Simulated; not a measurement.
## From PBE to G0W0: AsP (honeycomb bilayer)

Wanted: the fundamental gap of AsP (honeycomb bilayer) with a many-body correction, and what it costs.

Calculated with an electronic-structure code; PBE, then G0W0 on it, plane waves, PAW.

## (1) The structure

The cell holds 4 atoms: 2 P and 2 As. Its edges and angles: a = 3.440 Å, b = 3.440 Å, c = 39.100 Å, α = 90.0°, β = 90.0°, γ = 120.0°. Regions: layer 1 (PAs-hc), 2 atoms (1 P and 1 As); layer 2 (PAs-hc), 2 atoms (1 P and 1 As). Vacuum lies along c.

The start is a generated structure, not a measured one. At the settings of the band run the largest force is still 0.11 eV/Å. The default PAW set here is soft_2. Its files were made with PBE. The Coulomb interaction is cut off across the vacuum.

## (2) Relaxation

Gaps follow bond lengths, so the structure is brought to rest first.

This step: DFT, PBE-D3(BJ), plane waves, PAW.

Contents of input.yaml:

```yaml
crystal:
  lattice:
    - [3.44, 0.0, 0.0]
    - [-1.72, 2.979127389, 0.0]
    - [0.0, 0.0, 39.1]
  atoms:
    - { symbol: P, position: [0.3333333333, 0.6666666667, 0.4578005116] }
    - { symbol: As, position: [0.6666666667, 0.3333333333, 0.4240409208] }
    - { symbol: P, position: [0.0, 0.0, 0.5759590792] }
    - { symbol: As, position: [0.6666666667, 0.3333333333, 0.5421994884] }
  periodic: [true, true, false]
kpoints:
  mp_grid: { grid: [9, 9, 1] }
hamiltonian:
  xc: pbe
  dispersion: d3bj
scf:
  occupations: { method: fermi_dirac, width: 0.02 }
relax:
  f_tol: 0.01
  max_steps: 100
  cell: {}
```

Started as:

```sh
$ dft run input.yaml --threads 4 --pin off --max-ram 17510MiB --backend cpu --events-out ev --progress --plain --runs-dir out
```

Numbers of over 12 decimals in the logs are rounded to 6 here.

Output:

```text
Engine: dft, aarch64-unknown-linux-gnu
Pseudopotentials: kind: paw
Pseudopotential: P, paw, valence charge 5, recommended cutoff 420 eV (normal), P.paw
Pseudopotential: As, paw, valence charge 15, recommended cutoff 420 eV (normal), As.paw
Functional definition: PBE
  parameter kappa = 0.804
  parameter beta = 0.066725
  exchange = pbe_x(kappa = kappa, mu = beta*pi^2/3)
  correlation = pbe_c(beta = beta)
Crystal: 4 atoms, lattice volume = 400.705 Å³
Basis set: ecut = 420 eV, 7799 PW (Γ), exchange–correlation on 48×48×540 points (8 copies of the dense FFT grid, shifted against one another)
Bands: 24, of which v1, the nominal top of the filled ones, is band 20 counted from 1 (19 counted from 0)
Symmetry: 6 space group operations
Space group: P3m1 (ITA 156), of the structure as read, at distance tolerance 7.4e-5 Å
k-points: 12 of 81 (time reversal used)
Non-local potential: P, projectors of the file, l = 0: 2, l = 1: 2, l = 2: 2
Non-local potential: As, projectors of the file, l = 0: 2, l = 1: 2, l = 2: 3, l = 3: 1
PAW form: soft (Blöchl's): semilocal exchange-correlation on the pseudo side does not see the compensation charge
PAW one-centre angular grid: P, 110 points (default); XC on 64 Gauss nodes
PAW one-centre angular grid: As, 590 points (default); XC on 64 Gauss nodes
Initial density: superposition of atomic densities (neutral atoms: chi_scale 0, normalization atom), corrected by the library's trained network
Initial wavefunctions: pseudopotential atomic-orbital guess
Functional: x = pbe(κ = 0.804, μ = 0.219515), c = pbe(β = 0.066725)
SCF iter   1: F=—  HF=-11224.471047 eV  |F-HF|=—  |Δ(HF+E_count)|=         —  Δρ=1.11e-3  dr2=1.02e-1  ethr=1.77e-3  ⟨swp⟩=11.8  Hψ=1895  notcnv=0
preconditioner: auto → Resta (q_TF=auto, 1.858 Å⁻¹)  ε∞=2.0  [insulator: Δε(μ)=1.092 eV  Ē_g=8.510 eV  σ=0.020 eV  W_gap=1.00  n_scr=22 (ndim 8)  ℏωp=8.3 eV  f_vac=0.744  D(μ)=0.00/eV (n_scr^D=0)  ε∞_Penn≈2.0  vacuum switching on, ρ_ref=5.3e-3 e/Å³]
SCF iter   2: F=—  HF=-11224.474901 eV  |F-HF|=—  |Δ(HF+E_count)|=   3.85e-3  Δρ=2.07e-3  dr2=1.67e-1  ethr=2.56e-4  ⟨swp⟩=4.1  Hψ=612  notcnv=0
SCF iter   3: F=—  HF=-11224.457638 eV  |F-HF|=—  |Δ(HF+E_count)|=   1.73e-2  Δρ=5.99e-4  dr2=3.12e-3  ethr=2.56e-4  ⟨swp⟩=3.2  Hψ=457  notcnv=0
SCF iter   4: F=—  HF=-11224.457365 eV  |F-HF|=—  |Δ(HF+E_count)|=   2.73e-4  Δρ=2.24e-4  dr2=6.66e-4  ethr=7.79e-6  ⟨swp⟩=2.9  Hψ=597  notcnv=0
SCF iter   5: F=—  HF=-11224.457468 eV  |F-HF|=—  |Δ(HF+E_count)|=   1.03e-4  Δρ=1.69e-4  dr2=4.27e-4  ethr=1.67e-6  ⟨swp⟩=2.6  Hψ=448  notcnv=0
SCF iter   6: F=—  HF=-11224.457457 eV  |F-HF|=—  |Δ(HF+E_count)|=   1.14e-5  Δρ=8.34e-5  dr2=5.55e-5  ethr=1.07e-6  ⟨swp⟩=2.0  Hψ=326  notcnv=0
SCF iter   7: F=—  HF=-11224.457433 eV  |F-HF|=—  |Δ(HF+E_count)|=   2.32e-5  Δρ=2.48e-5  dr2=6.32e-6  ethr=1.39e-7  ⟨swp⟩=2.2  Hψ=403  notcnv=0
SCF iter   8: F=—  HF=-11224.457435 eV  |F-HF|=—  |Δ(HF+E_count)|=   1.59e-6  Δρ=4.84e-6  dr2=1.14e-7  ethr=1.58e-8  ⟨swp⟩=2.7  Hψ=464  notcnv=0
SCF iter   9: F=-11224.457435 eV  HF=-11224.457435 eV  |F-HF|=3.34e-8  |Δ(HF+E_count)|=   9.51e-8  Δρ=1.45e-6  dr2=3.23e-8  ethr=2.50e-10  ⟨swp⟩=6.5  Hψ=1282  notcnv=0
SCF 1 converged in 9 iterations: F = -11224.457435 eV  dr2 = 3.23e-8
  greatest PAW one-centre occupation: 0.999 electrons in one spin orbital (limit 2), on the As atom at site 3 (counted from 0), in its partial waves of l = 2
relax step   1: F+E_penalty+E_count = -11224.45743499 eV  Δ(F+E_penalty+E_count) = +0.000e0 eV  max|allowed force component| = 4.641e-2 eV/Å  Δτ_max = 0.0000 Å  P = -0.569 N/m  Ω = 400.705 Å³  fix = [c, alpha, beta]  reactions: c +0.000 N/m  (9 SCF iters, dr2 threshold 1.00e-7 eV, accepted)
[...]
relax step   2: F+E_penalty+E_count = -11224.47425463 eV  Δ(F+E_penalty+E_count) = -1.682e-2 eV  max|allowed force component| = 1.352e-1 eV/Å  Δτ_max = 0.1919 Å  P = +0.359 N/m  Ω = 397.379 Å³  energy of the carried Pulay correction = +8.968e-5 eV  fix = [c, alpha, beta]  reactions: c +0.000 N/m  (8 SCF iters, dr2 threshold 3.19e-7 eV, accepted)
[...]
relax step   3: F+E_penalty+E_count = -11224.47636605 eV  Δ(F+E_penalty+E_count) = -2.111e-3 eV  max|allowed force component| = 3.333e-2 eV/Å  Δτ_max = 0.0293 Å  P = +0.141 N/m  Ω = 400.033 Å³  energy of the carried Pulay correction = +1.804e-5 eV  fix = [c, alpha, beta]  reactions: c +0.000 N/m  (7 SCF iters, dr2 threshold 4.00e-7 eV, accepted)
[...]
relax step   4: F+E_penalty+E_count = -11224.47644937 eV  Δ(F+E_penalty+E_count) = -8.333e-5 eV  max|allowed force component| = 1.120e-2 eV/Å  Δτ_max = 0.0053 Å  P = +0.049 N/m  Ω = 400.297 Å³  energy of the carried Pulay correction = +1.095e-5 eV  fix = [c, alpha, beta]  reactions: c +0.000 N/m  (6 SCF iters, dr2 threshold 6.94e-8 eV, accepted)
[...]
relax step   5: F+E_penalty+E_count = -11224.47646283 eV  Δ(F+E_penalty+E_count) = -1.346e-5 eV  max|allowed force component| = 5.492e-4 eV/Å  Δτ_max = 0.0030 Å  P = +0.002 N/m  Ω = 400.539 Å³  energy of the carried Pulay correction = +4.459e-6 eV  fix = [c, alpha, beta]  reactions: c +0.000 N/m  (7 SCF iters, dr2 threshold 7.83e-9 eV, accepted)
[...]
relax step   6: F+E_penalty+E_count = -11224.47646041 eV  Δ(F+E_penalty+E_count) = +2.426e-6 eV  max|allowed force component| = 5.465e-4 eV/Å  Δτ_max = 0.0000 Å  P = +0.002 N/m  Ω = 400.539 Å³  fix = [c, alpha, beta]  reactions: c +0.000 N/m  stress off target by 1.89e-3 N/m on what of the cell is left free  SCF on the basis re-selected at this cell (its energy is not comparable with the rows above)  (9 SCF iters)
basis re-selected at this cell: Δ(F+E_penalty+E_count) = +2.426e-6 eV, ΔP = +0.000 N/m vs the last step (what re-selecting the basis moved, of the pressure what is left beyond the Pulay correction that the steps carried, after the strain that the cell walked since its last selection, with what the two solves' SCF thresholds leave and, on support functions, any second-order correction that the steps lacked; it is no m [...]
SCF converged after 9 iterations
Free energy (F): -11224.476460 eV
Harris-Foulkes:  -11224.476460 eV  (|F-HF|=8.91e-11)
Internal energy: -11224.476460 eV  (E = F + TS)
E sigma→0 (E₀):  -11224.476460 eV
Entropy (-TS):   -0.000000 eV (-0.000 meV/atom)
Fermi energy:    -4.624116 eV
--- Per-component energies (eV) ---
  E_band       = -1035.498455
  E_kinetic    = 342.930174
  E_local      = -106016.934595  (includes V_loc(G=0)·N_el)
  E_nonlocal   = -1272.756822
  E_hartree    = 52869.362516
  E_xc         = -279.764934
  E_vxc        = -277.658104  (∫ρ·V_xc dr)
  E_paw        = -4808.312070  (= ΣΔE_a)
  E_vpaw       = 450.195789  (= ΣTr[D̂ρ^β])
  E_aug_tail   = 0.000023  (compensation charges beyond the density's cutoff)
  E_ewald      = 47942.126211
  E_disp       = -1.126963  (pairwise vdW)
  E_smearing   = -0.000000  (= −TS)
  E_closure    = -0.000000  (closes the sum)
  Σ components = -11224.476460   (vs F -11224.476460, Δ=0.00e0)
--- Forces (eV/Å), atoms counted from 1 ---
  atom   1  P      0.00000000     0.00000000     0.00030823
  atom   2  As     0.00000000     0.00000000     0.00022599
  atom   3  P      0.00000000     0.00000000     0.00001232
  atom   4  As     0.00000000    -0.00000000    -0.00054653
  max |Σ_I F_I| component: 6.02e-10 eV/Å
--- 2D stress c σ (N/m, compression-positive) ---
        0.001889       0.000000       0.000000
        0.000000       0.001889       0.000000
        0.000000       0.000000       0.000000
  P = ½ c Tr σ = 0.0019 N/m
--- Relaxed structure (5 steps of the walk, 5 accepted, 1 SCFs on fresh bases) ---
  F+E_penalty+E_count = -11224.47646041 eV   max|allowed force component| = 5.465e-4 eV/Å   (the final SCF, on the basis selected at the relaxed cell)
  cell:  # Å, volume = 400.5386 Å³
    - [3.439287, 0, 0]
    - [-1.719644, 2.978510, 0]
    - [0, 0, 39.1]
  atoms:
    - { symbol: P, position: [0.333333, 0.666667, 0.463089] }
    - { symbol: As, position: [0.666667, 0.333333, 0.429332] }
    - { symbol: P, position: [-2.3129646347434483e-17, -1.8503717076008884e-17, 0.570615] }
    - { symbol: As, position: [0.666667, 0.333333, 0.536964] }
```

Run time: 13 s. Hardware: 4 threads of Arm Neoverse V2, shared host; peak memory 0.63 GiB; 48 s of CPU time.

Step by step:

```tsv
step	energy less that of the first step (eV)	largest force component (eV/Å)	volume (Å³)
1	0.0000	0.0464	400.70
2	-0.0168	0.1352	397.38
3	-0.0189	0.0333	400.03
4	-0.0190	0.0112	400.30
5	-0.0190	0.0005	400.54
6*	-0.0190	0.0005	400.54
```

Relaxation steps marked * repeat the geometry before them on a plane-wave basis chosen anew for their cell, so energy and pressure can jump there.

Forces are held to the 6 operations that the run works with; a distortion that breaks them can't arise in this run.

```tsv
cell as run	before	after	change
a (Å)	3.440	3.439	-0.0 %
b (Å)	3.440	3.439	-0.0 %
```

The atoms that moved most (Å, along periodic axes as changes of fractional coordinates times the final cell, across vacuum about the mean position):

```tsv
atom	dx	dy	dz	length
P3	0.000	0.000	-0.209	0.209
As2	0.000	0.000	0.207	0.207
P1	0.000	0.000	0.207	0.207
As4	0.000	0.000	-0.205	0.205
```

The relaxed structure:

```cif
data_structure
_symmetry_space_group_name_H-M 'P 1'
_symmetry_Int_Tables_number 1
_cell_length_a 3.4393
_cell_length_b 3.4393
_cell_length_c 39.1000
_cell_angle_alpha 90.000
_cell_angle_beta 90.000
_cell_angle_gamma 120.000
_cell_volume 400.54
loop_
_atom_site_label
_atom_site_type_symbol
_atom_site_fract_x
_atom_site_fract_y
_atom_site_fract_z
_atom_site_occupancy
P1 P 0.33333 0.66667 0.46309 1
As2 As 0.66667 0.33333 0.42933 1
P3 P 0.00000 0.00000 0.57061 1
As4 As 0.66667 0.33333 0.53696 1
```

## (3) The PBE band structure

The cheap functional maps the bands first; the places of the edges decide which points the dearer methods must see.

This step: DFT, PBE, plane waves, PAW.

The cell differs from the one that the last finished run ended in (c 39.100 → 34.200 Å).

Contents of input.yaml:

```yaml
crystal:
  lattice:
    - [3.4392873884, 0.0, 0.0]
    - [-1.7196436942, 2.9785102493, 0.0]
    - [0.0, 0.0, 34.2]
  atoms:
    - { symbol: P, position: [0.3333333333, 0.6666666667, 0.4578310758] }
    - { symbol: As, position: [0.6666666667, 0.3333333333, 0.4192374731] }
    - { symbol: P, position: [0.0, 0.0, 0.5807625269] }
    - { symbol: As, position: [0.6666666667, 0.3333333333, 0.5422908274] }
  periodic: [true, true, false]
kpoints:
  mp_grid: { grid: [6, 6, 1] }
  band_path:
    path:
      - [0, 0, 0]
      - [0.5, 0, 0]
      - [0.3333333333333, 0.3333333333333, 0]
      - [0, 0, 0]
    npoints: 10
hamiltonian:
  xc: pbe
scf:
  occupations: { method: fermi_dirac, width: 0.02 }
  n_extra_bands: 5
output:
  eigenvalues: true
  forces: true
  stress: true
  write_density: true
  write_potential: true
  elf: true
  volumetric_format: npy
```

Output:

```text
[...]
Crystal: 4 atoms, lattice volume = 350.343 Å³
Basis set: ecut = 420 eV, 6823 PW (Γ), exchange–correlation on 48×48×480 points (8 copies of the dense FFT grid, shifted against one another)
Bands: 25, of which v1, the nominal top of the filled ones, is band 20 counted from 1 (19 counted from 0)
Symmetry: 6 space group operations
[...]
k-points: 7 of 36 (time reversal used)
[...]
SCF iter   1: F=—  HF=-11223.326778 eV  |F-HF|=—  |Δ(HF+E_count)|=         —  Δρ=1.43e-3  dr2=1.94e-1  ethr=1.77e-3  ⟨swp⟩=12.1  Hψ=1203  notcnv=0
[...]
SCF iter   9: F=-11223.307197 eV  HF=-11223.307197 eV  |F-HF|=2.30e-9  |Δ(HF+E_count)|=   2.81e-7  Δρ=1.28e-6  dr2=8.39e-9  ethr=2.50e-10  ⟨swp⟩=19.4  Hψ=1789  notcnv=0
SCF 1 converged in 9 iterations: F = -11223.307197 eV  dr2 = 8.39e-9
[...]
NSCF: frozen V_eff on 31 k-points
SCF converged after 9 iterations
Free energy (F): -11223.307197 eV
[...]
Internal energy: -11223.307197 eV  (E = F + TS)
E sigma→0 (E₀):  -11223.307197 eV
Entropy (-TS):   -0.000000 eV (-0.000 meV/atom)
Fermi energy:    -4.657209 eV
[...]
--- Forces (eV/Å), atoms counted from 1 ---
  atom   1  P      0.00000000     0.00000000    -0.09950484
  atom   2  As     0.00000000     0.00000000    -0.06627169
  atom   3  P      0.00000000     0.00000000     0.05742943
  atom   4  As     0.00000000    -0.00000000     0.10833626
  max |Σ_I F_I| component: 1.08e-5 eV/Å
--- 2D stress c σ (N/m, compression-positive) ---
        2.077651      -0.000000       0.000000
       -0.000000       2.077651       0.000000
        0.000000       0.000000       0.000000
  P = ½ c Tr σ = 2.0777 N/m
--- Band table (eV; the first three rows and the last of 7) ---
  k-point 0: bands = [... 16 lower, -6.0266, -5.5687, -5.5687, -5.0050, -3.1584, -2.4599 (-2.4599°), -2.2656, -2.2656, ... 1 higher]
  k-point 1: bands = [... 16 lower, -6.7523, -6.7284, -6.2849, -4.9852, -3.3656, -2.8265, -1.5612 (-1.5612°), -1.1307, ... 1 higher]
  k-point 2: bands = [... 16 lower, -7.6932, -7.2209, -6.7191, -6.0375, -4.3304, -3.3407, -1.9447, -1.2716, ... 1 higher]
  k-point 6: bands = [... 16 lower, -8.2842, -7.9949, -7.4235, -7.2136, -4.0472, -3.4201, -1.3420, -0.8642, ... 1 higher]
  ° read free of the cell's end (the report's vacuum.weakly_bound_levels)
```

It took 3.6 s on 4 threads; peak memory 0.62 GiB.

This step gave:

```
filled bands                    : 20
gap                             : 0.5473 eV
valence top at                  : k = (0.067, 0.067, 0.000)
conduction bottom at            : k = (0.350, 0.000, 0.000)
least direct gap                : 1.459 eV
cell height                     : 34.2 Å
thickness between outer atoms   : 5.524 Å
ionisation potential (top face) : 5.373 eV
electron affinity (top face)    : 4.826 eV
```

The gap is indirect, with the least direct gap 0.91 eV higher.

The electronic bands at the labelled points (eV, zero at the top of the highest nominally filled band):

```tsv
point	band 17	band 18	band 19	band 20	band 21	band 22	band 23	band 24
Γ	-1.13	-0.68	-0.68	-0.11	1.73	2.43	2.63	2.63
halfway	-2.38	-1.91	-1.66	-0.53	0.92	1.67	3.58	3.60
M	-3.16	-2.70	-2.68	-1.99	0.86	1.26	2.40	2.91
halfway	-3.89	-3.18	-2.59	-1.97	1.52	2.05	2.91	3.09
K	-3.39	-3.10	-2.53	-2.32	0.85	1.47	3.55	4.03
halfway	-3.55	-3.12	-1.55	-0.58	2.04	2.43	3.04	3.27
Γ	-1.13	-0.68	-0.68	-0.11	1.73	2.43	2.63	2.63
```

Electrostatic potential energy in the ca plane at fractional y = 0.333, with atoms of As within 0.2 Å of it. With pseudopotentials it is smooth inside the atoms' cores, unlike the true potential.

Ten even steps from '0' (-21 eV) to '9' (0 eV), each cell a mean:
```
99999999999999999873002677899852014678999999
99999999999999999830550378898612620588999999
99999999999999999714993168998517980379999999
99999999999999999722991168998616970489999999
99999999999999999850000478898730102688999999
99999999999999999876435667889875346677899999
99999999999999999988776555789988776556899999
99999999999999999988877545789988876546899999
99999999999999999987666656789887666667899999
```
Columns run along c (16.0 Å, from fractional 0.20 to 0.67 of the cell; values clipped at the 3rd and 97th percentile), rows up along a (3.4 Å). Atoms in or near the plane, at fractional coordinates: As at (0.42, 0.67), As at (0.54, 0.67).

ELF in the ca plane at fractional y = 0.333, with atoms of As within 0.2 Å of it. It is the smooth field of the valence electrons, not physical close to the nuclei.

Values, 5 rows by 16 columns, each cell a mean:
```
0.00 0.00 0.00 0.00 0.03 0.38 0.79 0.58 0.55 0.24 0.40 0.63 0.55 0.35 0.11 0.01
0.00 0.00 0.00 0.00 0.07 0.60 0.87 0.34 0.38 0.09 0.58 0.47 0.35 0.15 0.01 0.00
0.00 0.00 0.00 0.00 0.03 0.40 0.80 0.57 0.53 0.22 0.41 0.63 0.54 0.33 0.10 0.01
0.00 0.00 0.00 0.00 0.00 0.05 0.24 0.38 0.61 0.62 0.15 0.33 0.57 0.68 0.50 0.08
0.00 0.00 0.00 0.00 0.00 0.04 0.21 0.36 0.60 0.64 0.14 0.30 0.56 0.70 0.52 0.09
```
Columns run along c (16.0 Å, from fractional 0.20 to 0.67 of the cell), rows up along a (3.4 Å). Atoms in or near the plane, at fractional coordinates: As at (0.42, 0.67), As at (0.54, 0.67).

[end of part 1 of 2]

[Paths, hosts, dates, memory and timing lines, banners, echoed tables and standing remarks are left out of the program output.]

[Logs are printed without paths, hosts, clocks, repeated set-up lines and the standing remarks that a program may print on its own settings, such as how far it seeks lower states.]

[Runs of the session that timed out or met a known fault of the program may be left out.]

[Cells called generated may have been cut or substituted from an entry of the Crystallography Open Database or the Materials Project.]

[Hosts, paths, dates, database ids (printed as entryN), source tags and the programs' standing remarks are cut or masked in the printed files.]
